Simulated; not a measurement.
# Thickness series of a Os/BeO/Rh junction, part 2 of 5

Aim: the conductance of Os/BeO/Rh junctions as the barrier thickens. The lower electrode is Os hcp(0001), the upper one Rh fcc(111); the barrier is BeO wurtzite(0001) (whole bilayers). In the first transport cell, after relaxation, the nearest pair of electrode and barrier is Os–O at 2.15 Å, along the normal, at the lower face and Rh–Be at 2.46 Å, along the normal, at the upper one. All share a net of side 2.75 Å, which strains the lower electrode by +0.0 %, the upper one by +1.5 % and the barrier by +1.5 %, against typed lattice constants near PBE's. The first steps treat the bulk electrodes alone.

PBE DFT, plane waves, PAW files (the session's first sound run).

So far. Step 2 (The strained electrode, 2 atoms, electrode Os hcp(0001)): Little changed from the start: no atom moved by 0.005 Å and no cell edge by 0.1 %.

## Step 4: Relaxation

System of this step: Os/BeO/Rh. The cell holds 16 atoms: 4 Os, 4 O, 4 Be and 4 Rh. Cell: a = 2.750 Å, b = 2.750 Å, c = 40.735 Å, α = 90.0°, β = 90.0°, γ = 120.0°. Vacuum lies along c.

The starting distances are typed guesses, too rough for a quantity that is exponential in distance. A short slab in vacuum serves: only the barrier and the layers next to it are taken over, and later cells can add or drop layers in the barrier's middle. The dipole correction removes the field that unlike faces would set up across the vacuum.

Input file input.yaml:

```yaml
crystal:
  lattice:
    - [2.75, 0.0, 0.0]
    - [-1.375, 2.3815698604, 0.0]
    - [0.0, 0.0, 40.734531437]
  atoms:
    - { symbol: Os, position: [0.0, 0.0, 0.1963935687] }
    - { symbol: Os, position: [0.33333333, 0.66666667, 0.2497880702] }
    - { symbol: Os, position: [0.0, 0.0, 0.3031825717] }
    - { symbol: Os, position: [0.33333333, 0.66666667, 0.3565770732] }
    - { symbol: O, position: [0.33333333, 0.66666667, 0.4093578448] }
    - { symbol: Be, position: [0.66666667, 0.33333333, 0.4225065972] }
    - { symbol: O, position: [0.66666667, 0.33333333, 0.4628080576] }
    - { symbol: Be, position: [0.33333333, 0.66666667, 0.47595681] }
    - { symbol: O, position: [0.33333333, 0.66666667, 0.5162582704] }
    - { symbol: Be, position: [0.66666667, 0.33333333, 0.5294070227] }
    - { symbol: O, position: [0.66666667, 0.33333333, 0.5697084832] }
    - { symbol: Be, position: [0.33333333, 0.66666667, 0.5828572355] }
    - { symbol: Rh, position: [0.33333333, 0.66666667, 0.642511782] }
    - { symbol: Rh, position: [0.66666667, 0.33333333, 0.6962099984] }
    - { symbol: Rh, position: [0.0, 0.0, 0.7499082148] }
    - { symbol: Rh, position: [0.33333333, 0.66666667, 0.8036064313] }
kpoints:
  mp_grid: { grid: [12, 12, 1] }
scf:
  occupations: { method: fermi_dirac, width: 0.1 }
  max_iter: 150
hamiltonian:
  xc: pbe
efield:
  axis: 3
  dipole_correction: true
relax:
  f_tol: 0.04
  max_steps: 60
output:
  forces: true
```

On the command line:

```sh
> dft run input.yaml --threads 4 --pin off --max-ram 12288MiB --backend cpu --events-out ev --progress --plain --runs-dir out
```

Numbers of over 12 decimals in the logs are rounded to 6 here.

Output:

```text
[...]
Crystal: 16 atoms, lattice volume = 266.783 Å³
Basis set: ecut = 420 eV, 5195 PW (Γ), exchange–correlation on 40×40×576 points (8 copies of the dense FFT grid, shifted against one another)
Bands: 99, of which v1, the nominal top of the filled ones, is band 82 counted from 1 (81 counted from 0)
Symmetry: 6 space group operations
[...]
k-points: 19 of 144 (time reversal used)
[...]
SCF iter   1: F=—  HF=-73799.667199 eV  |F-HF|=—  |Δ(HF+E_count)|=         —  Δρ=4.74e-2  dr2=5.77e2  ethr=1.77e-3  p=-0.021 e·Å  D=-1.46e-2 V/Å  ΔV_dip=0.59 eV  dr2_dipole=7.10e2  V_vac-E_F(+/−)=5.46/4.87 eV  ⟨swp⟩=7.9  Hψ=8535  notcnv=0  defer=24
efield: sawtooth ramp at fractional position 0.9500 (placed from the atoms, in the widest stretch of the axis that holds none; the zero of the levels goes with the place), width 0.1000; the density the first Hamiltonian is built on has a dipole p = -0.021 e·Å; the dipole correction subtracts the counter field D = -1.46e-2 V/Å, which shifts the + side's vacuum level by +0.59 eV against the − side's; the planar-averaged density in the ramp window peaks in size at 2.4e-4 e/Å³
[...]
SCF iter   2: F=—  HF=-73798.467081 eV  |F-HF|=—  |Δ(HF+E_count)|=    1.20e0  Δρ=1.93e-2  dr2=3.88e1  ethr=1.77e-3  p=0.007 e·Å  D=4.74e-3 V/Å  ΔV_dip=-0.19 eV  dr2_dipole=4.76e1  V_vac-E_F(+/−)=5.01/5.21 eV  ⟨swp⟩=2.4  Hψ=2820  notcnv=0  defer=37
[...]
SCF iter   7: F=-73798.309364 eV  HF=-73798.309386 eV  |F-HF|=2.19e-5  |Δ(HF+E_count)|=   2.52e-6  Δρ=4.38e-5  dr2=1.73e-5  ethr=2.44e-8  p=0.005 e·Å  D=3.72e-3 V/Å  ΔV_dip=-0.15 eV  dr2_dipole=7.44e-6  V_vac-E_F(+/−)=5.16/5.31 eV  ⟨swp⟩=3.6  Hψ=7357  notcnv=0
SCF 1 converged in 7 iterations: F = -73798.309364 eV  dr2 = 1.73e-5
[...]
relax step   1: F+E_penalty+E_count = -73798.30936433 eV  Δ(F+E_penalty+E_count) = +0.000e0 eV  max|allowed force component| = 9.497e-1 eV/Å  Δτ_max = 0.0000 Å  (7 SCF iters, dr2 threshold 4.00e-5 eV, accepted)
[...]
SCF iter   1: F=—  HF=-73798.408905 eV  |F-HF|=—  |Δ(HF+E_count)|=         —  Δρ=1.16e-2  dr2=2.65e0  ethr=1.59e-3  p=0.005 e·Å  D=3.72e-3 V/Å  ΔV_dip=-0.15 eV  dr2_dipole=2.16e-2  V_vac-E_F(+/−)=5.14/5.29 eV  ⟨swp⟩=1.1  Hψ=6843  notcnv=0  defer=26
efield: sawtooth ramp at fractional position 0.9500 (handed on by an earlier solve), width 0.1000; the density the first Hamiltonian is built on has a dipole p = 0.005 e·Å; the dipole correction subtracts the counter field D = 3.72e-3 V/Å, which shifts the + side's vacuum level by -0.15 eV against the − side's; the planar-averaged density in the ramp window peaks in size at 1.2e-5 e/Å³
[...]
SCF iter   2: F=—  HF=-73798.401172 eV  |F-HF|=—  |Δ(HF+E_count)|=   7.73e-3  Δρ=6.42e-3  dr2=3.07e-1  ethr=1.59e-3  p=-0.003 e·Å  D=-1.84e-3 V/Å  ΔV_dip=0.07 eV  dr2_dipole=4.20e-3  V_vac-E_F(+/−)=5.15/5.08 eV  ⟨swp⟩=2.5  Hψ=3415  notcnv=0  defer=26
[...]
SCF iter   7: F=-73798.330289 eV  HF=-73798.330295 eV  |F-HF|=6.37e-6  |Δ(HF+E_count)|=   5.63e-6  Δρ=4.35e-5  dr2=7.30e-6  ethr=3.44e-8  p=0.003 e·Å  D=1.86e-3 V/Å  ΔV_dip=-0.08 eV  dr2_dipole=6.91e-7  V_vac-E_F(+/−)=5.14/5.21 eV  ⟨swp⟩=5.0  Hψ=6573  notcnv=0
SCF 2 converged in 7 iterations: F = -73798.330289 eV  dr2 = 7.30e-6
relax step   2: F+E_penalty+E_count = -73798.33028906 eV  Δ(F+E_penalty+E_count) = -2.092e-2 eV  max|allowed force component| = 1.464e0 eV/Å  Δτ_max = 0.1995 Å  (7 SCF iters, dr2 threshold 5.64e-5 eV, accepted)
SCF iter   1: F=—  HF=-73798.417573 eV  |F-HF|=—  |Δ(HF+E_count)|=         —  Δρ=4.45e-3  dr2=2.26e-1  ethr=1.81e-3  p=0.003 e·Å  D=1.86e-3 V/Å  ΔV_dip=-0.08 eV  dr2_dipole=2.21e-2  V_vac-E_F(+/−)=5.14/5.21 eV  ⟨swp⟩=4.3  Hψ=3707  notcnv=0  defer=43
[...]
SCF iter   5: F=-73798.405597 eV  HF=-73798.405606 eV  |F-HF|=8.22e-6  |Δ(HF+E_count)|=   1.01e-5  Δρ=6.30e-5  dr2=1.57e-5  ethr=6.10e-8  p=0.004 e·Å  D=2.97e-3 V/Å  ΔV_dip=-0.12 eV  dr2_dipole=2.71e-6  V_vac-E_F(+/−)=5.14/5.26 eV  ⟨swp⟩=3.0  Hψ=7596  notcnv=0
SCF 3 converged in 5 iterations: F = -73798.405597 eV  dr2 = 1.57e-5
relax step   3: F+E_penalty+E_count = -73798.40559746 eV  Δ(F+E_penalty+E_count) = -7.531e-2 eV  max|allowed force component| = 2.367e-1 eV/Å  Δτ_max = 0.0598 Å  (5 SCF iters, dr2 threshold 1.00e-4 eV, accepted)
[...]
relax step   4: F+E_penalty+E_count = -73798.41203557 eV  Δ(F+E_penalty+E_count) = -6.438e-3 eV  max|allowed force component| = 8.366e-2 eV/Å  Δτ_max = 0.0134 Å  (6 SCF iters, dr2 threshold 3.50e-6 eV, accepted)
[...]
relax step   5: F+E_penalty+E_count = -73798.41244539 eV  Δ(F+E_penalty+E_count) = -4.098e-4 eV  max|allowed force component| = 6.638e-2 eV/Å  Δτ_max = 0.0126 Å  (8 SCF iters, accepted)
SCF iter   1: F=—  HF=-73798.412294 eV  |F-HF|=—  |Δ(HF+E_count)|=         —  Δρ=4.54e-4  dr2=3.63e-3  ethr=8.43e-5  p=0.004 e·Å  D=2.97e-3 V/Å  ΔV_dip=-0.12 eV  dr2_dipole=1.33e-4  V_vac-E_F(+/−)=5.14/5.26 eV  ⟨swp⟩=2.1  Hψ=3339  notcnv=0  defer=41
[...]
SCF iter   7: F=-73798.412673 eV  HF=-73798.412673 eV  |F-HF|=7.57e-9  |Δ(HF+E_count)|=   8.60e-8  Δρ=2.22e-6  dr2=3.89e-8  ethr=6.10e-11  p=0.004 e·Å  D=2.99e-3 V/Å  ΔV_dip=-0.12 eV  dr2_dipole=7.69e-11  V_vac-E_F(+/−)=5.14/5.26 eV  ⟨swp⟩=4.9  Hψ=6169  notcnv=0
SCF 6 converged in 7 iterations: F = -73798.412673 eV  dr2 = 3.89e-8
relax step   6: F+E_penalty+E_count = -73798.41267298 eV  Δ(F+E_penalty+E_count) = -2.276e-4 eV  max|allowed force component| = 1.328e-2 eV/Å  Δτ_max = 0.0079 Å  (7 SCF iters, accepted)
SCF converged after 7 iterations
Free energy (F): -73798.412673 eV
[...]
Internal energy: -73798.069728 eV  (E = F + TS)
E sigma→0 (E₀):  -73798.241201 eV
Entropy (-TS):   -0.342945 eV (-21.434 meV/atom)
Fermi energy:    10.041121 eV
Dipole field:    D = 0.002981 V/Å  (p = 0.004396 e·Å, saw-weighted, corrected)
Work function:   Φ+ = 5.1409 eV   Φ− = 5.2624 eV
Levels:          The Fermi level and band energies are counted from a zero that moves with the ramp; work functions are not
[...]
--- Forces (eV/Å), atoms counted from 1 ---
  atom   1  Os     0.00000000     0.00000000    -0.00107679
  atom   2  Os     0.00000000    -0.00000000     0.00150072
  atom   3  Os     0.00000000     0.00000000    -0.00405758
  atom   4  Os     0.00000000    -0.00000000    -0.00119750
  atom   5  O      0.00000000     0.00000000     0.00690007
  atom   6  Be    -0.00000000     0.00000000     0.01295641
  atom   7  O      0.00000000    -0.00000000    -0.00923540
  atom   8  Be     0.00000000    -0.00000000     0.00376385
  atom   9  O     -0.00000000     0.00000000    -0.00540513
  atom  10  Be     0.00000000     0.00000000    -0.00212513
  atom  11  O      0.00000000    -0.00000000     0.01283303
  atom  12  Be     0.00000000    -0.00000000    -0.01327126
  atom  13  Rh     0.00000000     0.00000000    -0.00262067
  atom  14  Rh    -0.00000000     0.00000000     0.00107786
  atom  15  Rh     0.00000000    -0.00000000     0.00065158
  atom  16  Rh     0.00000000     0.00000000    -0.00059374
  max |Σ_I F_I| component: 1.00e-4 eV/Å
--- Relaxed structure (6 steps of the walk, 6 accepted, 0 SCFs on fresh bases) ---
  F+E_penalty+E_count = -73798.41267298 eV   max|allowed force component| = 1.328e-2 eV/Å
  atoms:
    - { symbol: Os, position: [1.7306337302443956e-17, -4.8572257327350605e-17, 0.199417] }
    - { symbol: Os, position: [0.333333, 0.666667, 0.251435] }
    - { symbol: Os, position: [1.486052047757899e-17, -4.8572257327350605e-17, 0.304918] }
    - { symbol: Os, position: [0.333333, 0.666667, 0.356138] }
    - { symbol: O, position: [0.333333, 0.666667, 0.408956] }
    - { symbol: Be, position: [0.666667, 0.333333, 0.420760] }
    - { symbol: O, position: [0.666667, 0.333333, 0.462041] }
    - { symbol: Be, position: [0.333333, 0.666667, 0.474831] }
    - { symbol: O, position: [0.333333, 0.666667, 0.515856] }
    - { symbol: Be, position: [0.666667, 0.333333, 0.528622] }
    - { symbol: O, position: [0.666667, 0.333333, 0.569773] }
    - { symbol: Be, position: [0.333333, 0.666667, 0.582532] }
    - { symbol: Rh, position: [0.333333, 0.666667, 0.642831] }
    - { symbol: Rh, position: [0.666667, 0.333333, 0.696457] }
    - { symbol: Rh, position: [1.1490786410003764e-17, -4.8572257327350605e-17, 0.749869] }
    - { symbol: Rh, position: [0.333333, 0.666667, 0.802602] }
```

Run time: 50 s. Hardware: 4 threads of Arm Neoverse V2, shared host; peak memory 1 GiB; 3.2 min of CPU time.

This run has no spin polarisation, although Os and Rh can carry a moment.

Step by step:

```csv
step,energy less that of the first step (eV),largest force component (eV/Å)
1,0.0000,0.9497
2,-0.0209,1.4641
3,-0.0962,0.2367
4,-0.1027,0.0837
5,-0.1031,0.0664
6,-0.1033,0.0133
```

Forces are held to the 6 operations that the run works with; a distortion that breaks them can't arise in this run.

The atoms that moved most (Å):

```csv
atom,dx,dy,dz,length
Os1,0.000,0.000,0.123,0.123
Be6,0.000,0.000,-0.071,0.071
Os3,0.000,0.000,0.071,0.071
Os2,0.000,0.000,0.067,0.067
Be8,0.000,0.000,-0.046,0.046
Rh16,0.000,0.000,-0.041,0.041
Be10,0.000,0.000,-0.032,0.032
O7,0.000,0.000,-0.031,0.031
```

This step gave:

```
free energy               : -73798.4127 eV
Fermi energy              : 10.04 eV
work function, upper face : 5.141 eV
work function, lower face : 5.262 eV
dipole moment             : 0.004396 e·Å
dipole field              : 0.002981 V/Å
```

The largest force component on a free atom ends at 0.013 eV/Å. The work functions of the outer faces are 5.26 and 5.14 eV.

[end of part 2 of 5]

[Logs are printed without paths, hosts, clocks, repeated set-up lines and the standing remarks that a program may print on its own settings, such as how far it seeks lower states.]

[Hosts, paths, dates, database ids (printed as entryN), source tags and the programs' standing remarks are cut or masked in the printed files.]
